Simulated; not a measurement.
# Stack of 1T-TaS2 under Zr2COS MXene, unshifted in a perpendicular field

Wanted: the out-of-plane response of the stack of 1T-TaS2 under Zr2COS MXene, unshifted. A positive field points along +c.

Calculated with an electronic-structure code; plane-wave DFT, PBE-D3(BJ), built-in PAW, in the first sound run; inputs show where later runs differ.

Most raw output is cut from this account.

**1. Starting point**

The cell holds 8 atoms: 3 S, 1 Ta, 2 Zr, 1 C and 1 O. Cell: a = 3.314 Å, b = 3.314 Å, c = 55.175 Å, α = 90.0°, β = 90.0°, γ = 120.0°. Regions: layer 1: 1T-TaS2, 3 atoms (2 S and 1 Ta); layer 2: Zr2COS MXene, 5 atoms (1 S, 2 Zr, 1 C and 1 O). Vacuum lies along c.

**2. Relaxing the slab**

The starting cell is a guess, so the in-plane lattice and the atoms are relaxed first, with the slab cut off from its images along the normal.

input.yaml

```yaml
crystal:
  lattice:
    - [3.3145, 0.0, 0.0]
    - [-1.65725, 2.8704412008, 0.0]
    - [0.0, 0.0, 55.1745829093]
  atoms:
    - { symbol: S, position: [0.6666666667, 0.3333333333, 0.3905783943] }
    - { symbol: Ta, position: [0.0, 0.0, 0.4221867913], spin: 1.0 }
    - { symbol: S, position: [0.3333333333, 0.6666666667, 0.4537951884] }
    - { symbol: S, position: [0.3333333333, 0.6666666667, 0.5081680507] }
    - { symbol: Zr, position: [0.6666666667, 0.3333333333, 0.5410164638] }
    - { symbol: C, position: [0.0, 0.0, 0.56453729] }
    - { symbol: Zr, position: [0.3333333333, 0.6666666667, 0.5880581162] }
    - { symbol: O, position: [0.6666666667, 0.3333333333, 0.6094216057] }
  periodic: [true, true, false]
magnetization:
  spin_polarized: true
kpoints:
  mp_grid: { grid: [12, 12, 1] }
hamiltonian:
  xc: pbe
  dispersion: d3bj
scf:
  occupations: { method: fermi_dirac, width: 0.05 }
  convergence: { dr2_threshold: 1.0e-09 }
relax:
  f_tol: 0.004
  max_steps: 90
  cell: {}
output:
  write_potential: true
  write_density: true
  volumetric_format: npy
```

Launch:

```sh
$ dft run input.yaml --threads 4 --pin off --max-ram 6144MiB --backend cpu --events-out ev --progress --plain --runs-dir out
```

Run time: 2.6 min. Hardware: 4 threads of Intel Xeon 6975P-C (Granite Rapids), shared host; peak memory 1.5 GiB.

Relaxation path:

```csv
step,energy less that of the first step (eV),largest force component (eV/Å),volume (Å³)
1,0.0000,4.4600,524.94
2,-1.0987,1.4509,524.99
3,-1.0924,0.8585,551.79
4,-1.2072,0.1177,536.47
5,-1.2093,0.0453,537.30
6,-1.2100,0.0208,536.62
7,-1.2101,0.0094,536.81
8,-1.2101,0.0059,536.84
9,-1.2101,0.0002,536.86
10*,-1.2132,0.0009,536.86
11,-1.2131,0.0007,537.03
12*,-1.2132,0.0007,537.03
```

Relaxation steps marked * repeat the geometry before them on a plane-wave basis chosen anew for their cell, so energy and pressure can jump there. Relaxation step 3 was tried and not accepted.

Forces are held to the 6 operations that the run works with; a distortion that breaks them can't arise in this run.

```csv
cell as run,before,after,change
a (Å),3.314,3.352,+1.1 %
b (Å),3.314,3.352,+1.1 %
```

The atoms that moved most (Å, along periodic axes as changes of fractional coordinates times the final cell, across vacuum about the mean position):

```csv
atom,dx,dy,dz,length
S1,0.000,0.000,0.309,0.309
O8,0.000,0.000,-0.255,0.255
S3,0.000,0.000,-0.109,0.109
Ta2,0.000,0.000,0.109,0.109
Zr5,0.000,0.000,-0.103,0.103
S4,0.000,0.000,0.099,0.099
C6,0.000,0.000,-0.076,0.076
Zr7,0.000,0.000,0.026,0.026
```

Numbers from this step:

```yaml
energy_at_zero_smearing: -21835.9209 eV
```

The lattice constant a goes from 3.314 to 3.352 Å.

**3. Single point, field 0**

A sawtooth potential applies the field, turning back in the middle of the vacuum. With the dipole correction the typed value is the field outside the slab. The induced dipole is small, so the SCF threshold is tight.

The cell differs from the one that the last finished run ended in (c 55.175 → 29.510 Å).

input.yaml

```yaml
crystal:
  lattice:
    - [3.352458922, 0.0, 0.0]
    - [-1.676229461, 2.9033145916, 0.0]
    - [0.0, 0.0, 29.5103370145]
  atoms:
    - { symbol: S, position: [0.6666666667, 0.3333333333, 0.3049778793] }
    - { symbol: Ta, position: [0.0, 0.0, 0.3572749374] }
    - { symbol: S, position: [0.3333333333, 0.6666666667, 0.4089911955] }
    - { symbol: S, position: [0.3333333333, 0.6666666667, 0.5177013306] }
    - { symbol: Zr, position: [0.6666666667, 0.3333333333, 0.5722892839] }
    - { symbol: C, position: [0.0, 0.0, 0.6171522957] }
    - { symbol: Zr, position: [0.3333333333, 0.6666666667, 0.6646012198] }
    - { symbol: O, position: [0.6666666667, 0.3333333333, 0.6950221207] }
kpoints:
  mp_grid: { grid: [18, 18, 1] }
  band_path:
    path: [[0, 0, 0], [0.5, 0, 0], [0.33333333, 0.33333333, 0], [0, 0, 0]]
    npoints: 16
hamiltonian:
  xc: pbe
  dispersion: d3bj
scf:
  occupations: { method: fermi_dirac, width: 0.05 }
  convergence: { dr2_threshold: 1.0e-10 }
efield:
  axis: 3
  dipole_correction: true
  ramp_position: 0.97
  ramp_width: 0.06
  amplitude: 0
output:
  dos: { projected: true, e_range: [-6, 5] }
  bader: true
  write_potential: true
  write_density: true
  volumetric_format: npy
  elf: true
```

It took 23 s on 4 threads; peak memory 1 GiB.

This step gave:

| Item | Value |
| --- | --- |
| energy at zero smearing | -21835.9210 eV |
| work function, upper face | 4.704 eV |
| work function, lower face | 5.114 eV |
| dipole along the normal | 0.02207 e·Å |
| step between the vacuum levels | -0.4103 eV |

Running mean over a fixed 2.5 Å (it still follows the layers) of the planar mean; the ramp of the sawtooth is left out. Electron's electrostatic potential energy less the Fermi level against z:

```csv
z (Å),electron's electrostatic potential energy less the Fermi level (eV)
3.5,5.11
4.0,5.11
4.5,5.11
5.0,5.11
5.5,5.11
6.0,5.09
6.5,5.00
7.0,4.56
7.5,2.93
8.0,0.505
8.5,-1.95
9.0,-4.94
9.5,-8.73
10.0,-10.4
10.5,-10.5
11.0,-10.5
11.5,-9.30
12.0,-5.61
12.5,-2.35
13.0,0.0781
13.5,1.82
14.0,1.72
14.5,-0.0114
15.0,-2.09
15.5,-5.46
16.0,-8.83
16.5,-9.66
17.0,-9.76
17.5,-9.83
18.0,-9.16
18.5,-9.29
19.0,-10.5
19.5,-10.9
20.0,-9.82
20.5,-7.35
21.0,-3.25
21.5,0.676
22.0,3.40
22.5,4.48
23.0,4.66
23.5,4.70
24.0,4.70
24.5,4.70
25.0,4.70
25.5,4.70
26.0,4.70
```

The density of states has structure finer than the step of the table below, so its rows give means over 0.25 eV, whole bins alone (the curve runs from -6 to 1.99 eV). Peaks (eV: height): -5.390: 12.4, -4.760: 19.2, -4.040: 20.5, -3.900: 17.2, -3.680: 14.2, -3.300: 14.5, -2.200: 13.4.

Density of states against energy, zero at the Fermi level; means over each step:

```csv
energy (eV),density of states (states/eV a cell)
-5.75,3.06
-5.50,5.17
-5.25,7.25
-5.00,7.68
-4.75,7.24
-4.50,6.28
-4.25,5.97
-4.00,7.98
-3.75,8.71
-3.50,3.68
-3.25,5.70
-3.00,4.65
-2.75,6.00
-2.50,8.81
-2.25,8.14
-2.00,4.37
-1.75,3.03
-1.50,4.66
-1.25,3.02
-1.00,2.99
-0.75,2.29
-0.50,1.39
-0.25,1.39
0.00,2.04
0.25,2.95
0.50,2.07
0.75,3.30
1.00,2.42
1.25,3.00
1.50,2.64
1.75,3.28
```

Projected DOS per atom over height of the atomic layer and energy from the Fermi level. Layers: S Ta S S Zr C Zr O from below.

Ten even steps from '_' (0.02 states/eV) to '@' (3.20 states/eV), each cell a mean:
```
__--____..__..__
__--____..__..__
__::____..__..__
__::____..__..__
__--____..______
__--____________
__..____________
__..__::________
______--__..____
______++__::____
..__..::__..____
--..------==....
::__::==++**....
--..::::..::____
::..::--::::____
====----....____
--------..____==
------::......**
......____..--@@
==--++______::++
......____..--**
......________..
```
Columns: height of the atomic layer (Å) from 9 to 20.5 (not evenly spaced); rows upwards: energy from the Fermi level (eV) from -5.96 to 1.96.

Electronic bands along the path, in eV, zero at the Fermi level:

```csv
point,band 29,band 30,band 31,band 32,band 33,band 34,band 35,band 36
Γ,-0.72,-0.72,0.10,0.10,0.14,0.14,0.50,1.25
halfway,-2.08,-1.96,-1.16,-0.91,-0.47,0.39,1.66,1.71
M,-2.46,-1.93,-1.48,-0.98,-0.88,-0.08,2.43,2.53
halfway,-2.70,-2.48,-2.22,-1.60,0.12,1.00,2.26,2.56
K,-3.16,-2.60,-2.24,-2.21,1.44,1.65,1.66,1.85
halfway,-2.17,-2.05,-1.80,-1.18,0.35,0.79,1.22,1.61
Γ,-0.72,-0.72,0.10,0.10,0.14,0.14,0.50,1.25
```

ELF in the ca plane at fractional y = 0.333, with atoms of S and Zr and O within 0.2 Å of it. It is the smooth field of the valence electrons, not physical close to the nuclei.

Ten even steps from '0' (0.00) to '9' (0.83), each cell a mean:
```
97322355531002466424663244112588742000000000
88632221100000122149897212126999963100000000
58742100000000011168258301138858974100000000
78632111000000011159678311137979973100000000
98522333320001344337885233114799852100000000
85212467752003678632332465211355421000000000
32222489984015899863125785233111100000000000
21232489985015899974236885333200000000000000
63222489874004789852113675211123210000000000
```
Columns run along c (16.0 Å, from fractional 0.32 to 0.87 of the cell), rows up along a (3.4 Å). Atoms in or near the plane, at fractional coordinates: Zr at (0.57, 0.67), O at (0.70, 0.67).

Electrostatic potential energy in the ca plane at fractional y = 0.333, with atoms of S and Zr and O within 0.2 Å of it. With pseudopotentials it is smooth inside the atoms' cores, unlike the true potential.

Values in eV, 5 rows by 16 columns, each cell a mean:
```
  5   7   7   3 -21 -23   2   1 -10   4   8   7   7   7   7   7
  6   7   8   3 -36 -39   0   3 -37  -5   8   7   7   7   7   7
  5   7   7   3 -22 -24   2   1 -11   4   8   7   7   7   7   7
  1   7   6   0   0   0   2  -7  -3   6   7   7   7   7   7   7
  1   7   6   1   1   1   2  -8  -3   6   7   7   7   7   7   7
```
Columns run along c (16.0 Å, from fractional 0.41 to 0.95 of the cell; values clipped at the 3rd and 97th percentile), rows up along a (3.4 Å). Atoms in or near the plane, at fractional coordinates: Zr at (0.57, 0.67), O at (0.70, 0.67).

Valence density in the ca plane at fractional y = 0.333, with atoms of S and Zr and O within 0.2 Å of it. It is the smooth field of the valence electrons, not physical close to the nuclei.

Values in e/Å³, 5 rows by 16 columns, each cell a mean:
```
0.6 0.8 0.3 0.2 0.1 0.0 0.1 0.2 1.3 1.5 0.2 0.2 1.4 0.3 0.0 0.0
0.8 0.8 0.3 0.1 0.0 0.0 0.0 0.1 2.7 2.9 0.2 0.3 4.8 1.1 0.0 0.0
0.6 0.8 0.3 0.2 0.1 0.0 0.1 0.2 1.4 1.6 0.2 0.2 1.5 0.4 0.0 0.0
0.1 0.3 0.4 0.5 0.4 0.1 0.1 0.4 0.3 0.3 0.4 0.4 0.3 0.0 0.0 0.0
0.1 0.3 0.5 0.5 0.4 0.1 0.1 0.4 0.3 0.3 0.4 0.4 0.2 0.0 0.0 0.0
```
Columns run along c (16.0 Å, from fractional 0.27 to 0.82 of the cell), rows up along a (3.4 Å). Atoms in or near the plane, at fractional coordinates: S at (0.30, 0.67), Zr at (0.57, 0.67), O at (0.70, 0.67).

The work function of the upper face is 4.70 eV.

**4. Single point, field 0.05 V/Å**

input.yaml, as its differences from that of step 3:

```diff
@@ -30,6 +30,4 @@
   ramp_width: 0.06
-  amplitude: 0
+  amplitude: 0.05
 output:
-  dos: { projected: true, e_range: [-6, 5] }
-  bader: true
   write_potential: true
@@ -37,2 +35 @@
   volumetric_format: npy
-  elf: true
```

Wall time 13 s (4 threads); peak memory 0.97 GiB.

The dipole is 0.0569 e·Å, 0.0348 e·Å from its value without field.

**5. Atoms held, field -0.05 V/Å**

input.yaml, as its differences from that of step 4:

```diff
@@ -30,3 +30,3 @@
   ramp_width: 0.06
-  amplitude: 0.05
+  amplitude: -0.05
 output:
```

Run time: 13 s. Hardware: 4 threads; peak memory 0.97 GiB; 51 s of CPU time.

The dipole is -0.0127 e·Å, -0.0348 e·Å from its value without field.

**6. Atoms held, field 0.1 V/Å**

input.yaml, as its differences from that of step 5:

```diff
@@ -30,3 +30,3 @@
   ramp_width: 0.06
-  amplitude: -0.05
+  amplitude: 0.1
 output:
```

Run time: 13 s. Hardware: 4 threads; peak memory 0.96 GiB; 50 s of CPU time.

The dipole is 0.0917 e·Å, 0.0696 e·Å from its value without field.

**7. Single point, field 0.2 V/Å**

input.yaml, as its differences from that of step 6:

```diff
@@ -30,3 +30,3 @@
   ramp_width: 0.06
-  amplitude: 0.1
+  amplitude: 0.2
 output:
```

Wall time 13 s (4 threads); peak memory 0.97 GiB; 52 s of CPU time.

The dipole is 0.161 e·Å, 0.139 e·Å from its value without field.

**8. Single point, field 0.3 V/Å**

input.yaml, as its differences from that of step 7:

```diff
@@ -30,4 +30,6 @@
   ramp_width: 0.06
-  amplitude: 0.2
+  amplitude: 0.3
 output:
+  dos: { projected: true, e_range: [-6, 5] }
+  bader: true
   write_potential: true
@@ -35 +37,2 @@
   volumetric_format: npy
+  elf: true
```

Run time: 26 s. Hardware: 4 threads; peak memory 0.99 GiB; 1.7 min of CPU time.

The dipole is 0.231 e·Å, 0.209 e·Å from its value without field.

**9. Response, atoms held**

This step: plane-wave DFT, PBE-D3(BJ), built-in PAW; response to a field along the normal, atoms held.

The dipoles give the slope, and the difference of two potentials shows where the field is screened.

This step gave:

```yaml
equivalent_conductor_thickness_p_eps_0ae: 12.94 Å
distance_between_the_outer_atoms: 11.51 Å
```

Dipole of the cell against applied field:

```csv
applied field (V/Å),dipole of the cell (e·Å)
-0.050,-0.0127
0.000,0.0221
0.050,0.0569
0.100,0.0917
0.200,0.161
0.300,0.231
```

Local field over the applied field, running mean. From the potentials at -0.05 and 0.05 V/Å; running mean over 2.5 Å. Table of local field over applied field by z:

```csv
z (Å),local field over applied field
4.5,0.999
5.0,0.997
5.5,0.991
6.0,0.975
6.5,0.931
7.0,0.833
7.5,0.680
8.0,0.505
8.5,0.327
9.0,0.176
9.5,0.0836
10.0,0.0429
10.5,0.0249
11.0,0.0188
11.5,0.0128
12.0,0.00487
12.5,0.00302
13.0,0.00391
13.5,0.00534
14.0,0.00543
14.5,0.00317
15.0,0.00136
15.5,0.00340
16.0,0.00741
16.5,0.00954
17.0,0.0114
17.5,0.0141
18.0,0.0219
18.5,0.0350
19.0,0.0543
19.5,0.0980
20.0,0.179
20.5,0.307
21.0,0.467
21.5,0.638
22.0,0.791
22.5,0.906
23.0,0.966
23.5,0.989
24.0,0.997
24.5,0.999
25.0,1.000
```

The induced electron density oscillates, so the rows of the table below give means over windows of 1 Å about each position, cut where the curve ends. Its maxima inside the range that stand out by 2 % of the span (Å: e/Å³ per V/Å): 8.1: 0.00373, 9.3: 9.3e-4, 10.6: 4.9e-4, 14.3: 1.1e-4, 17.4: 2.6e-4, 19.6: 9.2e-5, 20.7: -0.00145. Its minima: 9.0: 7.8e-4, 10.0: -7.2e-4, 12.7: -1.7e-4, 16.2: -2.4e-4, 18.9: -6.5e-4, 20.4: -0.00194, 21.2: -0.00350.

Electrons, planar mean, per unit field. Induced electron density against z; means over each step:

```csv
z (Å),induced electron density (e/Å³ per V/Å)
5,1.4e-5
6,1.4e-4
7,0.00104
8,0.00315
9,0.00108
10,-1.7e-4
11,2.6e-4
12,5.8e-5
13,-1.1e-4
14,7.5e-5
15,2.6e-5
16,-1.4e-4
17,9.3e-5
18,-6.2e-5
19,-4.0e-4
20,-7.6e-4
21,-0.00267
22,-0.00141
23,-1.9e-4
24,-1.7e-5
25,-1.5e-6
```

By hand: between -0.05 and 0.05 V/Å the dipole changes by 0.06961 e·Å, a slope of 0.6961 e·Å²/V. A perfect conductor of thickness t has p = ε₀AEt, so t = 180.95 × 0.6961 / 9.733 = 12.94 Å (e/ε₀ = 180.95 V·Å, A in Å²).

The induced dipole is that of a conductor 12.94 Å thick.

**10. A changed input: basis.xc_grid = 2 and hamiltonian.hubbard**

This step: plane-wave DFT, PBE-D3(BJ), built-in PAW, but for the change named below.

A run with a changed input: it repeats the earlier run at 0.05 V/Å with basis.xc_grid to 2 and hamiltonian.hubbard to sites: [species: Zr, l: d, u_eff: 6.0], double_counting: fll.

input.yaml, as its differences from that of step 8:

```diff
@@ -22,2 +22,3 @@
   dispersion: d3bj
+  hubbard: { sites: [{ species: Zr, l: d, u_eff: 6.0 }], double_counting: fll }
 scf:
@@ -30,6 +31,4 @@
   ramp_width: 0.06
-  amplitude: 0.3
+  amplitude: 0.05
 output:
-  dos: { projected: true, e_range: [-6, 5] }
-  bader: true
   write_potential: true
@@ -37,2 +36,3 @@
   volumetric_format: npy
-  elf: true
+basis:
+  xc_grid: 2
```

Wall time 14 s (4 threads); peak memory 1.3 GiB; 55 s of CPU time.

Numbers from this step:

```
energy at zero smearing : -21824.9697 eV
dipole along the normal : 0.1160 e·Å
```

Electronic bands along the path, in eV, zero at the Fermi level:

```csv
point,band 29,band 30,band 31,band 32,band 33,band 34,band 35,band 36
Γ,-0.74,-0.74,-0.54,-0.54,0.13,0.13,0.45,1.52
halfway,-2.23,-1.98,-1.62,-1.38,-0.50,0.57,1.65,1.68
M,-2.84,-2.06,-1.95,-1.55,-1.07,0.03,2.52,2.54
halfway,-3.25,-2.85,-2.76,-2.16,0.10,1.00,2.25,2.55
K,-3.45,-3.25,-2.89,-2.64,1.43,1.63,1.64,1.98
halfway,-2.63,-2.45,-2.02,-1.63,0.33,0.77,1.37,1.63
Γ,-0.74,-0.74,-0.54,-0.54,0.13,0.13,0.45,1.52
```

```csv
quantity,this run,earlier run,difference
dipole along the normal (e·Å),0.1160,0.05688,0.059
```

It moves by +0.0592 e·Å.

Of the bands kept, 1 crosses the Fermi level on this path.

**11. Varying the input: hamiltonian.xc = "pbesol"**

Another changed input: it repeats the earlier run at 0.05 V/Å with hamiltonian.xc from pbe to pbesol.

input.yaml, as its differences from that of step 10:

```diff
@@ -20,5 +20,4 @@
 hamiltonian:
-  xc: pbe
+  xc: pbesol
   dispersion: d3bj
-  hubbard: { sites: [{ species: Zr, l: d, u_eff: 6.0 }], double_counting: fll }
 scf:
@@ -36,3 +35 @@
   volumetric_format: npy
-basis:
-  xc_grid: 2
```

Elapsed: 12 s, on 4 threads; peak memory 0.97 GiB.

This step gave:

* energy at zero smearing: -21537.4686 eV
* dipole along the normal: 0.05452 e·Å

Electronic bands along the path, in eV, zero at the Fermi level:

```csv
point,band 29,band 30,band 31,band 32,band 33,band 34,band 35,band 36
Γ,-0.66,-0.66,0.13,0.13,0.15,0.15,0.50,1.24
halfway,-2.05,-1.93,-1.13,-0.89,-0.48,0.38,1.67,1.71
M,-2.44,-1.89,-1.47,-0.97,-0.85,-0.08,2.44,2.54
halfway,-2.68,-2.46,-2.20,-1.57,0.12,1.00,2.27,2.56
K,-3.14,-2.58,-2.22,-2.18,1.42,1.66,1.67,1.84
halfway,-2.14,-2.03,-1.78,-1.16,0.35,0.80,1.21,1.61
Γ,-0.66,-0.66,0.13,0.13,0.15,0.15,0.50,1.24
```

```csv
quantity,this run,earlier run,difference
dipole along the normal (e·Å),0.05452,0.05688,-0.0024
```

It moves by -0.00236 e·Å.

Of the bands kept, 4 cross the Fermi level on this path.

**12. Summary of results**

| Item | Value |
| --- | --- |
| gap without field | none |
| work function, upper face | 4.70 eV |
| step between the vacuum levels | -0.410 eV |
| equivalent conductor thickness, atoms held | 12.9 Å |

In words: The induced dipole equals that of a perfect conductor 12.94 Å thick, while the outer atoms lie 11.51 Å apart. The two faces differ: the vacuum level above lies 0.41 eV lower than the one below. There is no gap over 0.03 eV, with or without the field. The first relaxation ran with spin and lost its moment, and the later runs have none; other magnetic states were not tried. Spin-orbit coupling is left out, which matters for the bands of elements this heavy. The MXene's terminations sit over the metal atoms of its far layer; the site over carbon or nitrogen, which some compounds prefer, was not run.

[Logs are printed without paths, hosts, clocks, repeated set-up lines and the standing remarks that a program may print on its own settings, such as how far it seeks lower states.]

[Hosts, paths, dates, database ids (printed as entryN), source tags and the programs' standing remarks are cut or masked in the printed files.]

[Maps of the electrostatic potential energy from the program leave out the sawtooth potential of an applied field or a dipole correction, so their vacuum need not be flat; planar profiles and work functions include it.]

[The density of states shown here was stored with 400 of the rows of the run's finer table, so its peaks can read low, often by over a quarter, or be missed, and its means over a window can be off by a tenth or more.]
